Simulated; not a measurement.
# Stack of 2H-HfI2 under In2SSe, shifted by two thirds of the diagonal in a perpendicular field, part 3 of 4

Wanted: the out-of-plane response of the stack of 2H-HfI2 under In2SSe, shifted by two thirds of the diagonal. A positive field points along +c.

Plane-wave DFT, PBE-D3(BJ), built-in PAW (the session's first sound run).

So far. Step 8 (Single point, field 0.35 V/Å): The dipole is 0.280 e·Å, 0.345 e·Å from its value without field, and the gap 0.175 eV.

## Step 9: Response, atoms held

This step: plane-wave DFT, PBE-D3(BJ), built-in PAW; response to a field along the normal, atoms held.

The dipoles give the slope, and the difference of two potentials shows where the field is screened.

Numbers from this step:

```yaml
equivalent_conductor_thickness_p_eps_0ae: 14.05 Å
distance_between_the_outer_atoms: 12.39 Å
```

The dipole of the cell by applied field:

| applied field (V/Å) | dipole of the cell (e·Å) |
| --- | --- |
| -0.200 | -0.263 |
| -0.100 | -0.164 |
| 0.000 | -0.0644 |
| 0.100 | 0.0345 |
| 0.200 | 0.133 |
| 0.350 | 0.280 |

Local field over the applied field, running mean. From the potentials at -0.1 and 0.1 V/Å; running mean over 2.5 Å. Table of local field over applied field by z:

| z (Å) | local field over applied field |
| --- | --- |
| 4.5 | 0.996 |
| 5.0 | 0.991 |
| 5.5 | 0.978 |
| 6.0 | 0.945 |
| 6.5 | 0.875 |
| 7.0 | 0.750 |
| 7.5 | 0.589 |
| 8.0 | 0.415 |
| 8.5 | 0.257 |
| 9.0 | 0.146 |
| 9.5 | 0.0982 |
| 10.0 | 0.0752 |
| 10.5 | 0.0635 |
| 11.0 | 0.0549 |
| 11.5 | 0.0375 |
| 12.0 | 0.0172 |
| 12.5 | 0.0179 |
| 13.0 | 0.0375 |
| 13.5 | 0.0637 |
| 14.0 | 0.0831 |
| 14.5 | 0.0875 |
| 15.0 | 0.0779 |
| 15.5 | 0.0562 |
| 16.0 | 0.0307 |
| 16.5 | 0.0169 |
| 17.0 | 0.0184 |
| 17.5 | 0.0240 |
| 18.0 | 0.0355 |
| 18.5 | 0.0550 |
| 19.0 | 0.0644 |
| 19.5 | 0.0580 |
| 20.0 | 0.0610 |
| 20.5 | 0.0773 |
| 21.0 | 0.117 |
| 21.5 | 0.218 |
| 22.0 | 0.377 |
| 22.5 | 0.553 |
| 23.0 | 0.721 |
| 23.5 | 0.860 |
| 24.0 | 0.942 |
| 24.5 | 0.979 |
| 25.0 | 0.993 |
| 25.5 | 0.998 |
| 26.0 | 0.999 |

Electrons, planar mean, per unit field. Table of induced electron density by z:

z (Å), induced electron density (e/Å³ per V/Å) and a bar from the least value:
```
      4.5    0.00002 ###############
      5.0    0.00004 ################
      5.5    0.00011 ################
      6.0    0.00026 #################
      6.5    0.00064 ##################
      7.0    0.00148 ######################
      7.5    0.00284 #############################
      8.0    0.00316 ##############################
      8.5    0.00127 #####################
      9.0    0.00085 ###################
      9.5   -0.00013 ###############
     10.0   -0.00096 ###########
     10.5    0.00034 #################
     11.0    0.00107 ####################
     11.5    0.00008 ################
     12.0    0.00001 ###############
     12.5   -0.00007 ###############
     13.0   -0.00033 ##############
     13.5   -0.00044 #############
     14.0   -0.00056 #############
     14.5    0.00000 ###############
     15.0    0.00062 ##################
     15.5    0.00058 ##################
     16.0    0.00025 #################
     16.5    0.00002 ###############
     17.0   -0.00017 ###############
     17.5   -0.00047 #############
     18.0    0.00009 ################
     18.5    0.00017 ################
     19.0   -0.00056 #############
     19.5   -0.00036 ##############
     20.0    0.00081 ###################
     20.5    0.00031 #################
     21.0   -0.00093 ###########
     21.5   -0.00090 ###########
     22.0   -0.00282 ##
     22.5   -0.00330 
     23.0   -0.00182 #######
     23.5   -0.00075 ############
     24.0   -0.00028 ##############
     24.5   -0.00010 ###############
     25.0   -0.00003 ###############
     25.5   -0.00001 ###############
     26.0    0.00000 ###############
```

The smaller of the gaps on the path and on the k-mesh, counted as 0 under 0.03 eV. The gap by applied field:

| applied field (V/Å) | gap (eV) |
| --- | --- |
| -0.200 | 0 |
| -0.100 | 0 |
| 0.000 | 0.0306 |
| 0.100 | 0.0636 |
| 0.200 | 0.102 |
| 0.350 | 0.175 |

By hand: between -0.1 and 0.1 V/Å the dipole changes by 0.1980 e·Å, a slope of 0.9902 e·Å²/V. A perfect conductor of thickness t has p = ε₀AEt, so t = 180.95 × 0.9902 / 12.753 = 14.05 Å (e/ε₀ = 180.95 V·Å, A in Å²).

The induced dipole is that of a conductor 14.05 Å thick.

## Step 10: With spin-orbit coupling

This step: plane-wave DFT, PBE, fully relativistic PAW with spin-orbit coupling.

Heavy atoms split their bands by spin-orbit coupling, so this run uses fully relativistic files and two-component states.

File input.yaml:

```yaml
crystal:
  lattice:
    - [3.8375017456, 0.0, 0.0]
    - [-1.9187508728, 3.3233739988, 0.0]
    - [0.0, 0.0, 30.3882477963]
  atoms:
    - { symbol: I, position: [0.3333333333, 0.6666666667, 0.2961671255] }
    - { symbol: Hf, position: [0.0, 0.0, 0.3587735297] }
    - { symbol: I, position: [0.3333333333, 0.6666666667, 0.4210078599] }
    - { symbol: Se, position: [0.0, 0.0, 0.5258934381] }
    - { symbol: In, position: [0.6666666667, 0.3333333333, 0.5721073428] }
    - { symbol: In, position: [0.6666666667, 0.3333333333, 0.6639269255] }
    - { symbol: S, position: [0.0, 0.0, 0.7038328745] }
kpoints:
  mp_grid: { grid: [12, 12, 1] }
  band_path:
    path: [[0, 0, 0], [0.5, 0, 0], [0.33333333, 0.33333333, 0], [0, 0, 0]]
    npoints: 16
hamiltonian:
  xc: pbe
  pseudopotentials: { kind: paw_fr }
magnetization:
  noncollinear: true
  spin_orbit: true
scf:
  occupations: { method: fermi_dirac, width: 0.05 }
  convergence: { dr2_threshold: 1.0e-09 }
efield:
  axis: 3
  dipole_correction: true
  ramp_position: 0.97
  ramp_width: 0.06
  amplitude: 0
output:
  write_potential: true
  write_density: true
  volumetric_format: npy
```

The run is started by

```
$ dft run input.yaml --threads 4 --pin off --max-ram 6144MiB --backend cpu --events-out ev --progress --plain --runs-dir out
```

Numbers of over 12 decimals in the logs are rounded to 6 here.

The program printed:

```text
[...]
non-collinear run that drives no moment, with spin-orbit: no starting moment large enough to seed its density (crystal.atoms[].spin), no starting occupations that ask for one, no magnetisation constraint and no magnetic field, so the semilocal B_xc is pinned to zero
Crystal: 7 atoms, lattice volume = 387.555 Å³
Basis set: ecut = 420 eV, 7541 PW (Γ)
Bands: 130, of which v1, the nominal top of the filled ones, is band 108 counted from 1 (107 counted from 0)
Symmetry: 6 space group operations + 6 with time reversal
[...]
k-points: 19 of 144 (time reversal used)
Projection manifold: j_resolved (fully-relativistic pseudo-atomic orbitals)
[...]
SCF iter   1: F=—  HF=-48347.526082 eV  |F-HF|=—  |Δ(HF+E_count)|=         —  Δρ=2.13e-2  dr2=3.83e0  dr2_m=0.00e0 (ungated)  ethr=3.10e-3  |M|=0.00e0 ∫|m|=0.00e0 μB  |m|>n=0.0e0 m-floor=0.0e0 τ_xc=0.0e0  β_m=1.00  p=-0.000 e·Å  D=-3.39e-8 V/Å  ΔV_dip=0.00 eV  dr2_dipole=2.46e-2  V_vac-E_F(+/−)=4.50/4.50 eV  ⟨swp⟩=8.0  Hψ=12492  notcnv=0  defer=49
[...]
spin=Noncollinear: LDOS preconditioning applied to the charge; magnetization (m_x, m_y, m_z) channels mix plain (no charge-response kernel on spin).
SCF iter   2: F=—  HF=-48349.614785 eV  |F-HF|=—  |Δ(HF+E_count)|=    2.09e0  Δρ=2.87e-2  dr2=1.76e1  dr2_m=0.00e0 (ungated)  ethr=3.10e-3  |M|=0.00e0 ∫|m|=0.00e0 μB  |m|>n=0.0e0 m-floor=0.0e0 τ_xc=0.0e0  β_m=0.50  p=-0.381 e·Å  D=-1.78e-1 V/Å  ΔV_dip=5.41 eV  dr2_dipole=1.08e0  V_vac-E_F(+/−)=5.82/0.41 eV  ⟨swp⟩=6.2  Hψ=5943  notcnv=0  defer=214  recentre
[...]
SCF iter  13: F=-48346.643497 eV  HF=-48346.643497 eV  |F-HF|=1.31e-10  |Δ(HF+E_count)|=   8.39e-9  Δρ=2.60e-7  dr2=6.48e-10  dr2_m=0.00e0 (ungated)  ethr=1.00e-12  |M|=0.00e0 ∫|m|=0.00e0 μB  |m|>n=0.0e0 m-floor=0.0e0 τ_xc=0.0e0  p=-0.066 e·Å  D=-3.10e-2 V/Å  ΔV_dip=0.94 eV  dr2_dipole=4.27e-12  V_vac-E_F(+/−)=4.16/3.22 eV  ⟨swp⟩=15.0  Hψ=11275  notcnv=0
SCF 1 converged in 13 iterations: F = -48346.643497 eV  dr2 = 6.48e-10
[...]
SCF converged after 13 iterations
Magnetization: |M| = 0.0000 μB,  M = (+0.0000, +0.0000, +0.0000) μB
Absolute magnetization: 0.0000 μB (∫|m|)
  site 0: m = (+0.0000, +0.0000, +0.0000) μB, |m| = 0.0000 μB  (R = 1.20 Å)
  site 1: m = (+0.0000, +0.0000, +0.0000) μB, |m| = 0.0000 μB  (R = 1.20 Å)
  site 2: m = (+0.0000, +0.0000, +0.0000) μB, |m| = 0.0000 μB  (R = 1.20 Å)
  site 3: m = (+0.0000, +0.0000, +0.0000) μB, |m| = 0.0000 μB  (R = 1.08 Å)
  site 4: m = (+0.0000, +0.0000, +0.0000) μB, |m| = 0.0000 μB  (R = 1.08 Å)
  site 5: m = (+0.0000, +0.0000, +0.0000) μB, |m| = 0.0000 μB  (R = 1.04 Å)
  site 6: m = (+0.0000, +0.0000, +0.0000) μB, |m| = 0.0000 μB  (R = 1.04 Å)
Free energy (F): -48346.643497 eV
[...]
Internal energy: -48346.639716 eV  (E = F + TS)
E sigma→0 (E₀):  -48346.641607 eV
Entropy (-TS):   -0.003781 eV (-0.540 meV/atom)
Fermi energy:    3.539572 eV
Dipole field:    D = -0.030994 V/Å  (p = -0.066382 e·Å, saw-weighted, corrected)
Work function:   Φ+ = 4.1636 eV   Φ− = 3.2217 eV
[...]
--- Band table (eV; the first three rows and the last of 19) ---
  k-point 0: bands = [... 104 lower, 1.5615, 1.5615, 3.0905, 3.0905, 3.5681, 3.5681, 4.8058, 4.8058, ... 18 higher]
  k-point 1: bands = [... 104 lower, 1.3857, 1.3917, 3.1680, 3.1704, 3.7412, 3.7837, 4.6942, 4.7426, ... 18 higher]
  k-point 2: bands = [... 104 lower, 1.2798, 1.2825, 3.0638, 3.0669, 4.1186, 4.1425, 4.5926, 4.7124, ... 18 higher]
  k-point 18: bands = [... 104 lower, 0.2629, 0.3199, 3.4078, 3.6357, 3.7772, 3.8297, 4.5439, 4.6114, ... 18 higher]
```

Run time: 3.1 min. Hardware: 4 threads of Intel Xeon Platinum 8488C (Sapphire Rapids), shared host; peak memory 4.6 GiB; 12 min of CPU time.

Numbers from this step:

| Quantity | Value |
| --- | --- |
| energy at zero smearing | -48346.6416 eV |
| work function, upper face | 4.164 eV |
| work function, lower face | 3.222 eV |
| dipole along the normal | -0.06638 e·Å |
| step between the vacuum levels | 0.9419 eV |

Electronic bands along the path, in eV, zero at the Fermi level:

| point | band 105 | band 106 | band 107 | band 108 | band 109 | band 110 | band 111 | band 112 |
| --- | --- | --- | --- | --- | --- | --- | --- | --- |
| Γ | -1.98 | -1.98 | -0.45 | -0.45 | 0.03 | 0.03 | 1.27 | 1.27 |
| halfway | -2.34 | -2.33 | -0.76 | -0.76 | 0.79 | 0.81 | 0.97 | 0.99 |
| M | -3.05 | -3.05 | -1.14 | -1.14 | 0.10 | 0.10 | 0.44 | 0.44 |
| halfway | -3.14 | -3.11 | -0.68 | -0.53 | 0.37 | 0.40 | 0.81 | 0.87 |
| K | -3.28 | -3.22 | -0.13 | 0.10 | 0.24 | 0.29 | 1.00 | 1.07 |
| halfway | -2.39 | -2.37 | -0.72 | -0.60 | 0.88 | 0.97 | 1.05 | 1.12 |
| Γ | -1.98 | -1.98 | -0.45 | -0.45 | 0.03 | 0.03 | 1.27 | 1.27 |

The work function of the upper face is 4.16 eV.

## Step 11: With spin-orbit coupling, field 0.2 V/Å

The same in a field along the normal.

Edit input.yaml of step 10 so:

```diff
@@ -15,5 +15,3 @@
   mp_grid: { grid: [12, 12, 1] }
-  band_path:
-    path: [[0, 0, 0], [0.5, 0, 0], [0.33333333, 0.33333333, 0], [0, 0, 0]]
-    npoints: 16
+  band_path: { path: [[0, 0, 0], [0.12, 0, 0]], npoints: 24 }
 hamiltonian:
@@ -30,5 +28,5 @@
   dipole_correction: true
-  ramp_position: 0.97
-  ramp_width: 0.06
-  amplitude: 0
+  ramp_position: 0.9589
+  ramp_width: 0.0711
+  amplitude: 0.2
 output:
```

The program printed:

```text
[...]
Crystal: 7 atoms, lattice volume = 387.555 Å³
Basis set: ecut = 420 eV, 7541 PW (Γ)
Bands: 130, of which v1, the nominal top of the filled ones, is band 108 counted from 1 (107 counted from 0)
Symmetry: 6 space group operations + 6 with time reversal
[...]
k-points: 19 of 144 (time reversal used)
[...]
k-point 0: bands = [... 104 lower, 1.5919, 1.5919, 3.0671, 3.0671, 3.6053, 3.6053, 4.7615, 4.7615, ... 18 higher]
  k-point 1: bands = [... 104 lower, 1.4220, 1.4232, 3.1267, 3.1298, 3.7953, 3.8364, 4.6371, 4.6985, ... 18 higher]
  k-point 2: bands = [... 104 lower, 1.3303, 1.3306, 3.0187, 3.0226, 4.1652, 4.1834, 4.5334, 4.6707, ... 18 higher]
  k-point 18: bands = [... 104 lower, 0.3153, 0.3723, 3.3672, 3.5949, 3.8274, 3.8801, 4.5780, 4.6532, ... 18 higher]
[key lines of the parts left out:]
SCF converged after 15 iterations
Magnetization: |M| = 0.0000 μB,  M = (+0.0000, +0.0000, +0.0000) μB
Free energy (F): -48346.649934 eV
Fermi energy:    3.561822 eV
Dipole field:    D = 0.060977 V/Å  (p = 0.130598 e·Å, saw-weighted, corrected)
```

It took 2.6 min on 4 threads; peak memory 4.6 GiB; 10 min of CPU time.

Numbers from this step:

```yaml
energy_at_zero_smearing: -48346.6486 eV
dipole_along_the_normal: 0.1306 e·Å
```

The dipole is 0.131 e·Å.

## Step 12: Spin splitting near the zone centre

This step: plane-wave DFT, PBE, fully relativistic PAW with spin-orbit coupling; spin splitting near the zone centre.

Levels that meet at the zone centre are followed outwards; a split that grows in proportion to k gives the Rashba parameter as ΔE/2k.

This step gave:

```yaml
largest_split_over_2k_that_stays_linear_in_k: 0.2010 eV Å
```

Groups of levels that meet at the zone centre and whose split, tested at two k, grows in proportion to k or stays under 1 meV; groups that fail this test are left out. Spin splitting, by row:

| level at the first point (eV from the Fermi level) | states | split at k = 0.028 1/A (eV) | split over 2k (eV Å) |
| --- | --- | --- | --- |
| -2.168 | 2 | 0.0083 | 0.1463 |
| -0.4947 | 2 | 2.00e-4 | 0 |
| 0.0435 | 2 | 0.0114 | 0.201 |
| 1.225 | 2 | 0.0055 | 0.09697 |
| 1.336 | 2 | 7.00e-4 | 0 |
| 2.305 | 2 | 5.00e-4 | 0 |

## Step 13: A changed input: hamiltonian.dispersion = "d3bjatm"

This step: plane-wave DFT, PBE-D3(BJ), built-in PAW, but for the change named below.

A run with a changed input: it repeats the earlier run at 0.1 V/Å with hamiltonian.dispersion from d3bj to d3bjatm.

input.yaml, the sections that differ from step 11:

```yaml
kpoints:
  mp_grid: { grid: [12, 12, 1] }
  band_path:
    path: [[0, 0, 0], [0.5, 0, 0], [0.33333333, 0.33333333, 0], [0, 0, 0]]
    npoints: 16
hamiltonian:
  xc: pbe
  dispersion: d3bjatm
scf:
  occupations: { method: fermi_dirac, width: 0.05 }
  convergence: { dr2_threshold: 1.0e-10 }
efield:
  axis: 3
  dipole_correction: true
  ramp_position: 0.9589
  ramp_width: 0.0711
  amplitude: 0.1
# crystal, output: as in step 11
# magnetization: removed
```

The program printed:

```text
[...]
Crystal: 7 atoms, lattice volume = 387.555 Å³
Basis set: ecut = 420 eV, 7541 PW (Γ)
Bands: 65, of which v1, the nominal top of the filled ones, is band 54 counted from 1 (53 counted from 0)
Symmetry: 6 space group operations
[...]
k-points: 19 of 144 (time reversal used)
[...]
SCF iter   1: F=—  HF=-48320.828618 eV  |F-HF|=—  |Δ(HF+E_count)|=         —  Δρ=2.14e-2  dr2=3.81e0  ethr=3.10e-3  p=0.103 e·Å  D=4.80e-2 V/Å  ΔV_dip=-1.46 eV  dr2_dipole=3.31e-2  V_vac-E_F(+/−)=5.13/3.84 eV  ⟨swp⟩=9.5  Hψ=5231  notcnv=0  defer=6
[...]
SCF iter  15: F=-48319.940619 eV  HF=-48319.940619 eV  |F-HF|=7.28e-12  |Δ(HF+E_count)|=  1.09e-10  Δρ=5.96e-8  dr2=5.52e-11  ethr=1.00e-12  p=0.034 e·Å  D=1.61e-2 V/Å  ΔV_dip=-0.49 eV  dr2_dipole=7.25e-12  V_vac-E_F(+/−)=4.81/2.54 eV  ⟨swp⟩=13.2  Hψ=4397  notcnv=0
SCF 1 converged in 15 iterations: F = -48319.940619 eV  dr2 = 5.52e-11
[...]
SCF converged after 15 iterations
Free energy (F): -48319.940619 eV
[...]
Internal energy: -48319.937430 eV  (E = F + TS)
E sigma→0 (E₀):  -48319.939024 eV
Entropy (-TS):   -0.003189 eV (-0.456 meV/atom)
Fermi energy:    3.533721 eV
Dipole field:    D = 0.016106 V/Å  (p = 0.034494 e·Å, saw-weighted, corrected)
Work function:   not extracted (applied field tilts the vacuum); planar V_es + V_field profile in the machine report
[...]
--- Band table (eV; the first three rows and the last of 19) ---
  k-point 0: bands = [... 50 lower, 1.1908, 1.4231, 1.4231, 3.0696, 3.5725, 4.8350, 4.8350, 4.8616, ... 7 higher]
  k-point 1: bands = [... 50 lower, 0.9949, 1.2213, 1.3316, 3.1422, 3.7773, 4.7208, 4.8451, 4.9519, ... 7 higher]
  k-point 2: bands = [... 50 lower, 0.4119, 1.0992, 1.2506, 3.0430, 4.1446, 4.6371, 4.9151, 5.0219, ... 7 higher]
  k-point 18: bands = [... 50 lower, -0.4091, -0.0333, 0.3095, 3.5089, 3.8169, 4.5941, 4.8196, 5.3082, ... 7 higher]
```

Run time: 23 s. Hardware: 4 threads; peak memory 1.3 GiB; 90 s of CPU time.

This step gave:

```yaml
energy_at_zero_smearing: -48319.9390 eV
dipole_along_the_normal: 0.03449 e·Å
gap_along_the_path: 0.06365 eV
smallest_direct_gap_along_the_path: 0.3080 eV
gap_the_smaller_of_path_and_mesh: 0.06365 eV
```

[end of part 3 of 4]

[Logs are printed without paths, hosts, clocks, repeated set-up lines and the standing remarks that a program may print on its own settings, such as how far it seeks lower states.]

[Hosts, paths, dates, database ids (printed as entryN), source tags and the programs' standing remarks are cut or masked in the printed files.]

[Maps of the electrostatic potential energy from the program leave out the sawtooth potential of an applied field or a dipole correction, so their vacuum need not be flat; planar profiles and work functions include it.]
